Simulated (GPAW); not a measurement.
# Core-hole calculation of the N K edge in wurtzite (GaN)₁₋ₓ(InN)ₓ at x = 0.875, part 3 of 3

What does the N K edge look like in wurtzite (GaN)₁₋ₓ(InN)ₓ at x = 0.875?

GPAW 26.7.0; X-ray absorption from dipole matrix elements to empty bands, plane-wave PAW PBE.

So far. Step 5 (Spectrum with XCH, N atom 2): Main maxima below 24 eV (height): 3.7 eV (3.23), 6.0 eV (1.16) and 20.1 eV (1.03). A K edge sees empty p states on the absorber. Step 5 (Spectrum with XCH, N atom 2): The total-energy difference is 404.97 eV. One term is added: -7.82 eV, since the hole is spin-paired here and a spin-polarised one costs that much less in the free atom (computed apart). The photon energy is then 397.15 eV. The functional leaves an error of a few eV in such absolute values.

## Step 7: Spectrum with XCH, Ga atom 1

The holes are 5.6 Å apart. The excited electron is kept in the cell, where it fills the lowest empty states and screens the hole. After the field has converged, empty bands are computed with the density fixed and the dipole matrix elements are summed.

The absorber has 1 N at 1.98 Å, 1 N at 1.99 Å and 2 N at 2.00 Å (tetrahedral).

The input, xas.py:

```python
import numpy as np
from ase import Atoms
from ase.parallel import parprint, paropen
from gpaw import GPAW, PW, FermiDirac, Mixer, MixerDif, setup_paths
from gpaw.test import gen
setup_paths.insert(0, '.')
gen('Ga', name='fch1s', xcname='PBE', corehole=(1, 0, 1), write_xml=True)
from gpaw.mpi import world
world.barrier()

atoms = Atoms('GaNInNInNInNInNInNInNInN',
    cell=[[7.001, 0, 0],
     [0, 6.063044, 0],
     [0, 0, 5.63825]],
    scaled_positions=[[0.9997284, 0.9990215, 0.9995396],
     [0.0003067, 0.3090445, 0.1161327],
     [0.0002103, 0.3249631, 0.4995265],
     [0.9998556, 0.9993281, 0.6479661],
     [0.2440209, 0.5002929, 0.9998946],
     [0.233949, 0.842305, 0.1143862],
     [0.2441918, 0.836172, 0.4996345],
     [0.2475558, 0.5010083, 0.6175916],
     [0.4996079, 0.9998451, 0.000739],
     [0.5002475, 0.3389212, 0.117217],
     [0.5001167, 0.3349792, 0.5002053],
     [0.4997168, 0.9984983, 0.6173629],
     [0.7565344, 0.5002241, 0.9998697],
     [0.7653077, 0.8425198, 0.1143195],
     [0.7549445, 0.8362435, 0.499604],
     [0.7526519, 0.5009678, 0.6175755]],
    pbc=True)
atoms.calc = calc = GPAW(legacy_gpaw=True, mode=PW(500, force_complex_dtype=True), xc='PBE', setups={0: 'fch1s'},
    kpts={'size': (3, 3, 3), 'gamma': True}, occupations=FermiDirac(0.1),
    charge=-1, mixer=Mixer(0.1, 5, 50), maxiter=150,
    convergence={'density': 0.0001, 'eigenstates': 1e-6}, txt='scf.txt')
energy = atoms.get_potential_energy() + calc.get_reference_energy()
ef = calc.get_fermi_level()
out = dict(energy=energy, fermi=ef, forces=atoms.get_forces().tolist())
parprint(f'all-electron energy {energy:.4f} eV, Fermi level {ef:.4f} eV')
ev = np.array([[calc.get_eigenvalues(k, s) for k in range(len(calc.get_ibz_k_points()))] for s in range(calc.get_number_of_spins())])
out['homo'], out['lumo'], out['counts'] = ev[ev < ef].max(), ev[ev > ef].min(), sorted(set((ev < ef).sum((0, 2)).tolist()))
out['filled'] = (ev[:, 0] < ef).sum(1).tolist()

from ase.units import Ha
from gpaw.xas import dipole_matrix_elements
nb = int(calc.get_number_of_electrons() / 2) + 124
top, nb = nb, nb + 8 + nb // 12
nscf = calc.fixed_density(kpts={'size': (4, 4, 4), 'gamma': True}, nbands=nb,
    convergence={'bands': top, 'eigenstates': 5e-3}, maxiter=60, txt='nscf.txt')
cell = atoms.cell.array
ops = [cell.T @ U.T @ np.linalg.inv(cell.T) for U in nscf.wfs.kd.symmetry.op_scc]
E = np.arange(-6, 30, 0.1)
fwhm = np.interp(E, [4, 25], [1.82, 3.5])
Y, X, zero, highest = 0, 0, 1e9, 1e9
for spin in range(nscf.get_number_of_spins()):
    wfs = nscf.wfs
    mine = wfs.bd.get_slice()  # this rank's bands
    A = dipole_matrix_elements(wfs.setups[0])
    eps = np.zeros((wfs.kd.nibzkpts, nb))
    d = np.zeros((3, A.shape[1], wfs.kd.nibzkpts, nb), complex)
    for kpt in wfs.kpt_u:
        if kpt.s == spin and 0 in kpt.P_ani:
            eps[kpt.k, mine] = kpt.eps_n * Ha
            d[:, :, kpt.k, mine] = (kpt.weight * wfs.nspins / 2) ** 0.5 * np.inner(A, kpt.P_ani[0])
    world.sum(eps)
    world.sum(d)
    T = np.einsum('amkn,bmkn->abkn', d, d.conj()).real
    T = sum(np.einsum('ai,ijkn,bj->abkn', R, T, R) for R in ops) / len(ops)
    empty = eps > ef
    zero, highest = min(zero, eps[empty].min()), min(highest, eps[:, top - 1].min())
    lines = [(eps, T, empty)] if spin == 0 else lines + [(eps, T, empty)]
for eps, T, empty in lines:
    f = np.einsum('aakn->akn', T).reshape(3, -1)
    x = eps.ravel() - zero
    w = np.interp(x, E, fwhm) / 2.35482
    g = np.exp(-0.5 * ((E[:, None] - x) / w) ** 2) / (w * (2 * np.pi) ** 0.5)
    Y = Y + (f * empty.ravel()) @ g.T
    X = X + (f * ~empty.ravel()) @ g.T
out.update(E=E.round(2).tolist(), xas=Y.tolist(), xes=X.tolist(), zero=zero, valid=highest - zero, nk=len(eps), nb=nb)
for i in range(0, len(E), 10):
    parprint(f'{E[i]:7.2f}', *(f'{v:10.3e}' for v in Y[:, i]))
import json
with paropen('out.json', 'w') as f:
    json.dump(out, f)
```

Run with:

```sh
> OMP_NUM_THREADS=1 mpirun -n 4 gpaw python xas.py
```

Numbers of over 12 decimals in the logs are rounded to 6 here.

Log:

```text
Input parameters:
  charge: -1
  convergence: {density: 0.0001,
                eigenstates: 1e-06}
  kpts: {gamma: True,
         size: (3, 3, 3)}
  maxiter: 150
  mixer: {backend: pulay,
          beta: 0.1,
          method: separate,
          nmaxold: 5,
          weight: 50}
  mode: {ecut: 500.0,
         force_complex_dtype: True,
         name: pw}
  occupations: {fixmagmom: False,
[...]
*p    :     0.585016
*d    :     0.000000
--------------------------------

Diagonalizing with gridspacing h=0.050

state   all-electron     PAW
-------------------------------
4s:      -0.719303    -0.719529
4p:      -0.414984    -0.415179
*d:                   -0.111571
*f:                   -0.022852
-------------------------------
all-electron energy -1174249.3897 eV, Fermi level 8.8809 eV
[...]
28.00  7.227e-08  7.528e-08  7.806e-08
  29.00  7.297e-08  7.710e-08  7.375e-08
[key lines of the parts left out:]
Converged after 15 iterations.
Dipole moment: (-0.090855, 7.121236, -6.259472) |e|*Ang
Free energy:    -92.473210
Fermi level: 8.88088
```

It took 4.5 min on 4 MPI ranks of Arm Neoverse V1, shared host; peak memory 0.68 GiB; 18 min of CPU time.

The Ga K spectrum, Ga atom 1, excited-electron core hole (neutral cell) (energy from the lowest empty level; intensity scaled to a mean of 1 over the first 20 eV):

| E (eV) | isotropic | ε ∥ x | ε ∥ y | ε ∥ z |
| --- | --- | --- | --- | --- |
| -2.0 | 0.00 | 0.00 | 0.00 | 0.00 |
| -1.5 | 0.01 | 0.01 | 0.01 | 0.01 |
| -1.0 | 0.03 | 0.03 | 0.03 | 0.03 |
| -0.5 | 0.09 | 0.10 | 0.10 | 0.09 |
| 0.0 | 0.22 | 0.22 | 0.23 | 0.21 |
| 0.5 | 0.40 | 0.39 | 0.41 | 0.40 |
| 1.0 | 0.57 | 0.54 | 0.57 | 0.59 |
| 1.5 | 0.67 | 0.65 | 0.67 | 0.70 |
| 2.0 | 0.72 | 0.74 | 0.72 | 0.72 |
| 2.5 | 0.76 | 0.80 | 0.75 | 0.72 |
| 3.0 | 0.82 | 0.84 | 0.77 | 0.84 |
| 3.5 | 0.95 | 0.89 | 0.85 | 1.13 |
| 4.0 | 1.18 | 1.03 | 1.02 | 1.47 |
| 4.5 | 1.48 | 1.35 | 1.35 | 1.75 |
| 5.0 | 1.83 | 1.83 | 1.81 | 1.86 |
| 5.5 | 2.11 | 2.32 | 2.26 | 1.76 |
| 6.0 | 2.19 | 2.54 | 2.48 | 1.55 |
| 6.5 | 1.98 | 2.32 | 2.31 | 1.33 |
| 7.0 | 1.62 | 1.82 | 1.86 | 1.19 |
| 7.5 | 1.29 | 1.33 | 1.38 | 1.16 |
| 8.0 | 1.08 | 1.01 | 1.03 | 1.20 |
| 8.5 | 0.97 | 0.85 | 0.82 | 1.24 |
| 9.0 | 0.87 | 0.74 | 0.69 | 1.19 |
| 9.5 | 0.75 | 0.63 | 0.59 | 1.04 |
| 10.0 | 0.64 | 0.54 | 0.52 | 0.86 |
| 10.5 | 0.56 | 0.48 | 0.49 | 0.72 |
| 11.0 | 0.53 | 0.46 | 0.49 | 0.64 |
| 11.5 | 0.55 | 0.49 | 0.52 | 0.63 |
| 12.0 | 0.60 | 0.56 | 0.58 | 0.68 |
| 12.5 | 0.71 | 0.66 | 0.67 | 0.79 |
| 13.0 | 0.84 | 0.78 | 0.79 | 0.94 |
| 13.5 | 0.97 | 0.92 | 0.92 | 1.08 |
| 14.0 | 1.09 | 1.05 | 1.03 | 1.18 |
| 14.5 | 1.15 | 1.15 | 1.12 | 1.19 |
| 15.0 | 1.17 | 1.21 | 1.17 | 1.13 |
| 15.5 | 1.14 | 1.21 | 1.19 | 1.02 |
| 16.0 | 1.08 | 1.16 | 1.18 | 0.90 |
| 16.5 | 1.01 | 1.09 | 1.14 | 0.81 |
| 17.0 | 0.94 | 1.00 | 1.09 | 0.74 |
| 17.5 | 0.89 | 0.93 | 1.03 | 0.71 |
| 18.0 | 0.84 | 0.88 | 0.96 | 0.69 |
| 18.5 | 0.81 | 0.83 | 0.90 | 0.69 |
| 19.0 | 0.78 | 0.79 | 0.84 | 0.70 |
| 19.5 | 0.75 | 0.75 | 0.78 | 0.72 |
| 20.0 | 0.73 | 0.71 | 0.73 | 0.75 |
| 20.5 | 0.71 | 0.68 | 0.69 | 0.77 |
| 21.0 | 0.69 | 0.65 | 0.65 | 0.77 |
| 21.5 | 0.67 | 0.63 | 0.62 | 0.76 |
| 22.0 | 0.64 | 0.61 | 0.58 | 0.73 |
| 22.5 | 0.61 | 0.58 | 0.55 | 0.69 |
| 23.0 | 0.57 | 0.56 | 0.51 | 0.64 |
| 23.5 | 0.54 | 0.53 | 0.48 | 0.60 |
| 24.0 | 0.51 | 0.50 | 0.45 | 0.57 |
| 24.5 | 0.48 | 0.48 | 0.43 | 0.54 |
| 25.0 | 0.46 | 0.45 | 0.42 | 0.52 |
| 25.5 | 0.45 | 0.43 | 0.41 | 0.51 |
| 26.0 | 0.44 | 0.41 | 0.40 | 0.49 |
| 26.5 | 0.43 | 0.40 | 0.40 | 0.48 |
| 27.0 | 0.42 | 0.40 | 0.41 | 0.46 |

Main maxima below 26 eV (height): 5.8 eV (2.19) and 14.8 eV (1.17). 

The energy difference (zero at 10401 eV) isn't read as a photon energy: for so heavy an absorber the terms left out (the hole's spin, the functional's error) amount to tens of eV or more.

## Step 8: What came out

```
absorber and edge                               : N K, atom 2 of the ground-state input (counted from 1)
surroundings                                    : 1 Ga at 1.99 Å and 3 In at 2.16 Å (distorted tetrahedral)
highest intensity below 16 eV                   : 3.7 eV above the zero, height 3.23
photon energy of the zero, with the added terms : 397.1 eV (raw 405.0 eV; uncertain by a few eV)
```

The N K edge of atom 2, with 1 Ga at 1.99 Å and 3 In at 2.16 Å (distorted tetrahedral), has its highest intensity of the first 16 eV at 3.7 eV above the zero, near 401 eV in photon energy (uncertain by a few eV), 3.2 times the mean level of the first 20 eV (Gaussian full width 0.9 eV up to 4 eV, rising linearly to 3.5 eV at 25 eV). At the N K edge of atom 2 polarisation matters most near 3.8 eV, where the curves differ by 2.1 on this scale. The cell shows no gap over 0.35 eV; the host's own band filling, the defect's levels or the functional may be the cause. The holes are only 5.6 Å apart, so the shape is probably not converged with cell size; no larger cell was run here. The mesh is coarse (0.28 Å⁻¹ between points), so small maxima may be mesh ripples.

[Banner, clock and machine lines of the logs are left out without a mark of their own.]

[Logs are printed without paths, hosts, clocks, repeated set-up lines and the standing remarks that a program may print on its own settings, such as how far it seeks lower states.]

[Hosts, paths, dates, database ids (printed as entryN), source tags and the programs' standing remarks are cut or masked in the printed files.]

[Lists of maxima count a maximum above −3 eV only where it reaches 4 % of the highest in the window and stands out from its surroundings by 2 % of it (1.5 % where it reaches 55 %); shoulders and weaker maxima are passed over, and of the rest the first, up to two pre-edge ones and the few strongest are named.]
